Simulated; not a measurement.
# Bi3B4As (ordered alloy, started on the zincblende lattice) (P-43m): the gap up the ladder of methods

Which level of theory is worth its cost for the gap of Bi3B4As (ordered alloy, started on the zincblende lattice) (P-43m)?

Calculated with an electronic-structure code; density functionals, hybrids and G0W0, plane waves, PAW.

## 1. Starting point

The structure is cubic, space group P-43m (No. 215). Conventional cell: a = 5.337 Å, b = 5.337 Å, c = 5.337 Å, α = 90.00°, β = 90.00°, γ = 90.00°. Nearest to As lie 4 B at 2.15 Å. Nearest to B lie 1 As at 2.15 Å and 3 Bi at 2.37 Å. Bi has 4 B at 2.37 Å nearest. It derives from As1B4Bi3. Farther neighbours are not listed.

The structure was relaxed with PBE. The runs that relaxed it are not among those shown. Spin-orbit coupling is left out unless a step names it. The default PAW set here is soft_2. Its files were made with PBE.

## 2. PBE on the 4×4×4 mesh

Levels along a band path, at the cheap level, show where the edges lie and whether the meshes to come will hold them.

This step: DFT, PBE, plane waves, PAW.

input.yaml

```yaml
crystal:
  lattice:
    - [5.3370422252, 0.0, 0.0]
    - [0.0, 5.3370422252, 0.0]
    - [0.0, 0.0, 5.3370422252]
  atoms:
    - { symbol: As, position: [0.0, 0.0, 0.0] }
    - { symbol: B, position: [0.7670308188, 0.7670308188, 0.7670308188] }
    - { symbol: Bi, position: [0.5, 0.5, 0.0] }
    - { symbol: B, position: [0.2329691812, 0.2329691812, 0.7670308188] }
    - { symbol: Bi, position: [0.5, 0.0, 0.5] }
    - { symbol: B, position: [0.2329691812, 0.7670308188, 0.2329691812] }
    - { symbol: Bi, position: [0.0, 0.5, 0.5] }
    - { symbol: B, position: [0.7670308188, 0.2329691812, 0.2329691812] }
kpoints:
  mp_grid: { grid: [4, 4, 4] }
  band_path:
    path:
      - [[0.0, 0.0, 0.0], [0.0, 0.5, 0.0], [0.5, 0.5, 0.0], [0.0, 0.0, 0.0], [0.5, 0.5, 0.5], [0.0, 0.5, 0.0]]
      - [[0.5, 0.5, 0.5], [0.5, 0.5, 0.0]]
    npoints: 10
hamiltonian:
  xc: pbe
scf:
  occupations: { method: fermi_dirac, width: 0.02 }
  n_extra_bands: 6
output:
  eigenvalues: true
  forces: true
  stress: true
  write_density: true
  write_potential: true
  elf: true
  volumetric_format: npy
```

Command:

```
$ dft run input.yaml --threads 4 --pin off --max-ram 17510MiB --backend cpu --events-out ev --progress --plain --runs-dir out
```

Numbers of over 12 decimals in the logs are rounded to 6 here.

Log:

```text
scf.n_extra_bands = 6 over 36 filled bands (N_el = 72.0): the run solves 42 bands
Engine: dft, aarch64-unknown-linux-gnu
Pseudopotentials: kind: paw
Pseudopotential: As, paw, valence charge 15, recommended cutoff 420 eV (normal), As.paw
Pseudopotential: B, paw, valence charge 3, recommended cutoff 420 eV (normal), B.paw
Pseudopotential: Bi, paw, valence charge 15, recommended cutoff 420 eV (normal), Bi.paw
Functional definition: PBE
  parameter kappa = 0.804
  parameter beta = 0.066725
  exchange = pbe_x(kappa = kappa, mu = beta*pi^2/3)
  correlation = pbe_c(beta = beta)
Crystal: 8 atoms, lattice volume = 152.020 Å³
Basis set: ecut = 420 eV, 2945 PW (Γ), exchange–correlation on 72×72×72 points (8 copies of the dense FFT grid, shifted against one another)
Bands: 42, of which v1, the nominal top of the filled ones, is band 36 counted from 1 (35 counted from 0)
Symmetry: 24 space group operations
Space group: P-43m (ITA 215), of the structure as read, at distance tolerance 5.3e-5 Å
k-points: 10 of 64 (time reversal used)
Non-local potential: As, projectors of the file, l = 0: 2, l = 1: 2, l = 2: 3, l = 3: 1
Non-local potential: B, projectors of the file, l = 0: 2, l = 1: 2, l = 2: 1
Non-local potential: Bi, projectors of the file, l = 0: 2, l = 1: 2, l = 2: 2, l = 3: 2
PAW form: soft (Blöchl's): semilocal exchange-correlation on the pseudo side does not see the compensation charge
PAW one-centre angular grid: As, 590 points (default); XC on 64 Gauss nodes
PAW one-centre angular grid: B, 110 points (default); XC on 64 Gauss nodes
PAW one-centre angular grid: Bi, 590 points (default); XC on 64 Gauss nodes
Initial density: superposition of atomic densities (neutral atoms: chi_scale 0, normalization atom), corrected by the library's trained network
Initial wavefunctions: pseudopotential atomic-orbital guess
Functional: x = pbe(κ = 0.804, μ = 0.219515), c = pbe(β = 0.066725)
SCF iter   1: F=—  HF=-42664.120686 eV  |F-HF|=—  |Δ(HF+E_count)|=         —  Δρ=1.73e-3  dr2=6.64e-3  ethr=1.77e-3  ⟨swp⟩=7.1  Hψ=1773  notcnv=0
preconditioner: auto → Resta (q_TF=auto, 2.409 Å⁻¹)  ε∞=3.0  [insulator: Δε(μ)=0.494 eV  Ē_g=16.651 eV  σ=0.020 eV  W_gap=1.00  n_scr=32 (ndim 8)  ℏωp=23.7 eV  f_vac=0.005  D(μ)=0.00/eV (n_scr^D=0)  ε∞_Penn≈3.0]
SCF iter   2: F=—  HF=-42664.119338 eV  |F-HF|=—  |Δ(HF+E_count)|=   1.35e-3  Δρ=8.75e-4  dr2=1.62e-3  ethr=9.23e-6  ⟨swp⟩=2.1  Hψ=814  notcnv=0  defer=14
SCF iter   3: F=—  HF=-42664.119880 eV  |F-HF|=—  |Δ(HF+E_count)|=   5.41e-4  Δρ=2.69e-4  dr2=1.61e-4  ethr=2.25e-6  ⟨swp⟩=2.0  Hψ=589  notcnv=0  defer=14
SCF iter   4: F=—  HF=-42664.119987 eV  |F-HF|=—  |Δ(HF+E_count)|=   1.07e-4  Δρ=8.65e-5  dr2=1.66e-5  ethr=2.23e-7  ⟨swp⟩=2.0  Hψ=766  notcnv=0  defer=14
SCF iter   5: F=—  HF=-42664.120020 eV  |F-HF|=—  |Δ(HF+E_count)|=   3.25e-5  Δρ=3.39e-5  dr2=2.56e-6  ethr=2.30e-8  ⟨swp⟩=2.0  Hψ=766  notcnv=0  defer=14
SCF iter   6: F=—  HF=-42664.120021 eV  |F-HF|=—  |Δ(HF+E_count)|=   1.04e-6  Δρ=1.17e-5  dr2=1.46e-7  ethr=3.55e-9  ⟨swp⟩=2.0  Hψ=766  notcnv=0  defer=14
SCF iter   7: F=-42664.120021 eV  HF=-42664.120021 eV  |F-HF|=2.52e-9  |Δ(HF+E_count)|=   2.52e-7  Δρ=2.51e-6  dr2=1.02e-8  ethr=1.39e-10  ⟨swp⟩=13.3  Hψ=3338  notcnv=0
SCF 1 converged in 7 iterations: F = -42664.120021 eV  dr2 = 1.02e-8
[...]
NSCF: frozen V_eff on 62 k-points
SCF converged after 7 iterations
Free energy (F): -42664.120021 eV
Harris-Foulkes:  -42664.120021 eV  (|F-HF|=2.52e-9)
Internal energy: -42664.120021 eV  (E = F + TS)
E sigma→0 (E₀):  -42664.120021 eV
Entropy (-TS):   -0.000000 eV (-0.000 meV/atom)
Fermi energy:    10.848831 eV
--- Per-component energies (eV) ---
  E_band       = -487.487694
  E_kinetic    = 1193.611869
  E_local      = -6449.130817  (includes V_loc(G=0)·N_el)
  E_nonlocal   = 1058.692044
  E_hartree    = 2505.035420
  E_xc         = -652.488373
  E_vxc        = -653.970580  (∫ρ·V_xc dr)
  E_paw        = -34146.869993  (= ΣΔE_a)
  E_vpaw       = -646.758160  (= ΣTr[D̂ρ^β])
  E_aug_tail   = -0.001286  (compensation charges beyond the density's cutoff)
  E_ewald      = -6172.968885
  E_smearing   = -0.000000  (= −TS)
  E_closure    = -0.000000  (closes the sum)
  Σ components = -42664.120021   (vs F -42664.120021, Δ=0.00e0)
--- Forces (eV/Å), atoms counted from 1 ---
  atom   1  As     0.00000000    -0.00000000     0.00000000
  atom   2  B     -0.00127577    -0.00127577    -0.00127577
  atom   3  Bi     0.00000000     0.00000000     0.00000000
  atom   4  B      0.00127577     0.00127577    -0.00127577
  atom   5  Bi     0.00000000     0.00000000    -0.00000000
  atom   6  B      0.00127577    -0.00127577     0.00127577
  atom   7  Bi     0.00000000    -0.00000000     0.00000000
  atom   8  B     -0.00127577     0.00127577     0.00127577
  max |Σ_I F_I| component: 2.54e-16 eV/Å
--- Stress (GPa, compression-positive) ---
       -0.002722       0.000000       0.000000
        0.000000      -0.002722      -0.000000
        0.000000      -0.000000      -0.002722
  P = ⅓ Tr σ = -0.0027 GPa (-0.027 kbar)
--- Band table (eV; the first three rows and the last of 10) ---
  k-point 0: bands = [... 32 lower, 7.3308, 10.5949, 10.5949, 10.5949, 11.3458, 11.3458, 11.4138, 11.5775, ... 2 higher]
  k-point 1: bands = [... 32 lower, 7.3907, 8.7603, 9.7217, 9.7217, 11.3510, 11.9684, 12.5996, 12.6313, ... 2 higher]
  k-point 2: bands = [... 32 lower, 7.9406, 7.9406, 8.6982, 8.6982, 11.5455, 11.8697, 13.2723, 13.4327, ... 2 higher]
  k-point 9: bands = [... 32 lower, 9.2990, 9.2990, 9.5553, 9.5553, 11.0808, 11.3796, 11.3796, 11.3796, ... 2 higher]
```

The job ended after 8.3 s (4 threads of Arm Neoverse V1, shared host; peak memory 0.59 GiB).

The column dr2 measures how far the density is from self-consistency, as an energy; F and HF (Harris–Foulkes) agree once it is small.

Numbers from this step:

| Property | Result |
| --- | --- |
| pressure | -0.002722 GPa |
| filled bands | 36 |
| gap | 0.4860 eV |
| valence top at | Γ |
| conduction bottom at | R |
| least direct gap | 0.7509 eV |

The gap is indirect, with the least direct gap 0.26 eV higher.

## 3. PBE+SOC on the 4×4×4 mesh

Spin-orbit coupling can split or shift the edges; a non-collinear run measures by how much.

This step: DFT, PBE with spin-orbit coupling, plane waves, PAW.

input.yaml, the sections that differ from step 2:

```yaml
kpoints:
  mp_grid: { grid: [4, 4, 4] }
  band_path:
    path: [[0.0, 0.0, 0.0], [0.0, 0.5, 0.0], [0.5, 0.5, 0.0], [0.5, 0.5, 0.5]]
    npoints: 1
scf:
  occupations: { method: fermi_dirac, width: 0.02 }
  n_extra_bands: 12
magnetization:
  noncollinear: true
  spin_orbit: true
output:
  eigenvalues: true
  forces: true
  stress: true
# crystal, hamiltonian: as in step 2
```

Log:

```text
[...]
non-collinear run that drives no moment, with spin-orbit: no starting moment large enough to seed its density (crystal.atoms[].spin), no starting occupations that ask for one, no magnetisation constraint and no magnetic field, so the semilocal B_xc is pinned to zero
Crystal: 8 atoms, lattice volume = 152.020 Å³
Basis set: ecut = 420 eV, 2945 PW (Γ), exchange–correlation on 72×72×72 points (8 copies of the dense FFT grid, shifted against one another)
Bands: 84, of which v1, the nominal top of the filled ones, is band 72 counted from 1 (71 counted from 0)
Symmetry: 24 space group operations + 24 with time reversal
[...]
k-points: 10 of 64 (time reversal used)
Projection manifold: j_resolved (fully-relativistic pseudo-atomic orbitals)
[...]
atom   4  B     -0.00302223    -0.00302223     0.00302223
  atom   5  Bi     0.00000000     0.00000000    -0.00000000
  atom   6  B     -0.00302223     0.00302223    -0.00302223
  atom   7  Bi     0.00000000    -0.00000000     0.00000000
  atom   8  B      0.00302223    -0.00302223    -0.00302223
  max |Σ_I F_I| component: 3.77e-16 eV/Å
--- Stress (GPa, compression-positive) ---
       -0.124754      -0.000000       0.000000
        0.000000      -0.124754      -0.000000
        0.000000       0.000000      -0.124754
  P = ⅓ Tr σ = -0.1248 GPa (-1.248 kbar)
--- Band table (eV; the first three rows and the last of 10) ---
  k-point 0: bands = [... 68 lower, 10.7571, 10.7571, 10.7571, 10.7571, 11.3432, 11.3432, 11.3432, 11.3432, ... 8 higher]
  k-point 1: bands = [... 68 lower, 9.4287, 9.4287, 9.9885, 9.9885, 11.3410, 11.3410, 11.9504, 11.9504, ... 8 higher]
  k-point 2: bands = [... 68 lower, 8.3016, 8.3016, 9.0205, 9.0205, 11.5223, 11.5223, 11.8563, 11.8563, ... 8 higher]
  k-point 9: bands = [... 68 lower, 9.7198, 9.7198, 9.7198, 9.7198, 11.0743, 11.0743, 11.3705, 11.3705, ... 8 higher]
[key lines of the parts left out:]
SCF converged after 8 iterations
Magnetization: |M| = 0.0000 μB,  M = (+0.0000, +0.0000, +0.0000) μB
Free energy (F): -42789.424830 eV
Fermi energy:    10.922635 eV
```

The job ended after 20 s (4 threads; peak memory 1.4 GiB; 79 s of CPU time).

This step gave:

```
pressure             : -0.1248 GPa
gap                  : 0.3172 eV
valence top at       : Γ
conduction bottom at : R
least direct gap     : 0.5861 eV
```

The gap stands −0.17 eV against PBE.

## 4. r2SCAN on the 4×4×4 mesh

The meta-GGA depends on the orbitals through the kinetic-energy density, which usually opens the gap somewhat.

This step: DFT, r2SCAN, plane waves, PAW.

Changes to input.yaml since step 3:

```diff
@@ -20,9 +20,6 @@
 hamiltonian:
-  xc: pbe
+  xc: r2scan
 scf:
-  occupations: { method: fermi_dirac, width: 0.02 }
-  n_extra_bands: 12
-magnetization:
-  noncollinear: true
-  spin_orbit: true
+  occupations: { method: fixed }
+  n_extra_bands: 6
 output:
@@ -31 +28,5 @@
   stress: true
+  write_density: true
+  write_potential: true
+  elf: true
+  volumetric_format: npy
```

Log:

```text
[...]
Crystal: 8 atoms, lattice volume = 152.020 Å³
Basis set: ecut = 500 eV, 3887 PW (Γ), exchange–correlation on 160×160×160 points (64 copies of the dense FFT grid, shifted against one another)
Bands: 42, of which v1, the nominal top of the filled ones, is band 36 counted from 1 (35 counted from 0)
Symmetry: 24 space group operations
[...]
k-point 0: bands = [... 32 lower, 7.0767, 10.5560, 10.5560, 10.5560, 11.4584, 11.4584, 11.5147, 11.6445, ... 2 higher]
  k-point 1: bands = [... 32 lower, 7.1444, 8.6165, 9.6120, 9.6120, 11.4325, 12.0849, 12.7669, 12.7824, ... 2 higher]
  k-point 2: bands = [... 32 lower, 7.7230, 7.7230, 8.5267, 8.5267, 11.6145, 11.9910, 13.4596, 13.6459, ... 2 higher]
  k-point 9: bands = [... 32 lower, 9.1529, 9.1529, 9.4294, 9.4294, 11.1587, 11.4641, 11.4641, 11.4641, ... 2 higher]
[key lines of the parts left out:]
SCF converged after 7 iterations
Free energy (F): -42718.928644 eV
Fermi energy:    10.556049 eV
P = ⅓ Tr σ = -1.4709 GPa (-14.709 kbar)
```

Elapsed: 5.8 s, on 4 threads; peak memory 0.69 GiB.

Numbers from this step:

* pressure: -1.471 GPa
* gap: 0.6026 eV
* valence top at: Γ
* conduction bottom at: R
* least direct gap: 0.9024 eV

The gap stands +0.12 eV against PBE.

## 5. HSE06 on the 4×4×4 mesh

The screened hybrid is the usual rung above semilocal functionals: a quarter of exact exchange, cut off beyond a few ångström.

This step: DFT, HSE06, plane waves, PAW.

Changes to input.yaml since step 4:

```diff
@@ -20,3 +20,3 @@
 hamiltonian:
-  xc: r2scan
+  xc: hse06
 scf:
@@ -26,4 +26,2 @@
   eigenvalues: true
-  forces: true
-  stress: true
   write_density: true
```

Log:

```text
[...]
davidson cushion auto → on  (no smearing: the cushion is to keep the highest requested band from converging to the state above it; pin scf.eigensolver.cushion to override)
Crystal: 8 atoms, lattice volume = 152.020 Å³
Basis set: ecut = 420 eV, 2945 PW (Γ)
Bands: 42, of which v1, the nominal top of the filled ones, is band 36 counted from 1 (35 counted from 0)
Symmetry: 24 space group operations
[...]
k-points: 10 of 64 (time reversal used)
[...]
Fermi energy:    10.318937 eV
[...]
--- Band table (eV; the first three rows and the last of 10) ---
  k-point 0: bands = [... 32 lower, 6.7017, 10.3189, 10.3189, 10.3189, 11.5737, 11.5737, 11.7437, 11.7437, ... 2 higher]
  k-point 1: bands = [... 32 lower, 6.7707, 8.3816, 9.3577, 9.3577, 11.5384, 12.2563, 12.9305, 12.9305, ... 2 higher]
  k-point 2: bands = [... 32 lower, 7.3802, 7.3802, 8.2253, 8.2253, 11.7621, 12.1108, 13.6736, 13.8947, ... 2 higher]
  k-point 9: bands = [... 32 lower, 8.8774, 8.8774, 9.1553, 9.1553, 11.3520, 11.6669, 11.6669, 11.6669, ... 2 higher]
[key lines of the parts left out:]
Free energy (F): -42677.152922 eV
```

Run time: 81 s. Hardware: 4 threads; peak memory 3.2 GiB; 5 min of CPU time.

Numbers from this step:

| Quantity | Value |
| --- | --- |
| gap | 1.033 eV |
| valence top at | Γ |
| conduction bottom at | R |
| least direct gap | 1.255 eV |

The gap stands +0.55 eV against PBE.

[end of part 1 of 2]

[Paths, hosts, dates, memory and timing lines, banners, echoed tables and standing remarks are left out of the program output.]

[Logs are printed without paths, hosts, clocks, repeated set-up lines and the standing remarks that a program may print on its own settings, such as how far it seeks lower states.]

[Runs of the session that timed out or met a known fault of the program may be left out.]

[Cells called generated may have been cut or substituted from an entry of the Crystallography Open Database or the Materials Project.]

[Hosts, paths, dates, database ids (printed as entryN), source tags and the programs' standing remarks are cut or masked in the printed files.]
